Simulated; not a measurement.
Records of electronic-structure calculations.

```
! title: InBiN2 (invented, CuAu-ordered zincblende type): relaxation and first checks
! method: DFT PBEsol, scalar-relativistic, plane waves, PAW
! program: unnamed code
! settings of one run: cutoff 420 eV, 12×12×8 k-mesh, Gaussian occupations, smearing width 0.1 eV
! cost: 4 runs, 78 s in all on 2 threads of Intel Xeon Platinum 8259CL at 2.50GHz (Skylake/Cascade Lake), shared host (the runs of this entry)
! notes: The structure was built from a prototype and need not be the compound’s stable phase. The structure was built on a prototype and is not known to exist; its stability against other structures was not tested.
! volume per atom: 17.9 Å³
! gap on the k-mesh of the ground state: 0 eV
CELL_PARAMETERS angstrom
3.71050 0.00000 0.00000
0.00000 3.71050 0.00000
0.00000 0.00000 5.20800
ATOMIC_POSITIONS crystal
In 0.00000 0.00000 0.00000
Bi 0.50000 0.50000 0.50000
N 0.00000 0.50000 0.22177
N 0.50000 0.00000 0.77823
```

[Launcher and loader lines and one remark on files are left out of these logs.]

[Logs are printed without paths, hosts, clocks, repeated set-up lines and the standing remarks that a program may print on its own settings, such as how far it seeks lower states.]

[Hosts, paths, dates, database ids (printed as entryN), source tags and the programs' standing remarks are cut or masked in the printed files.]
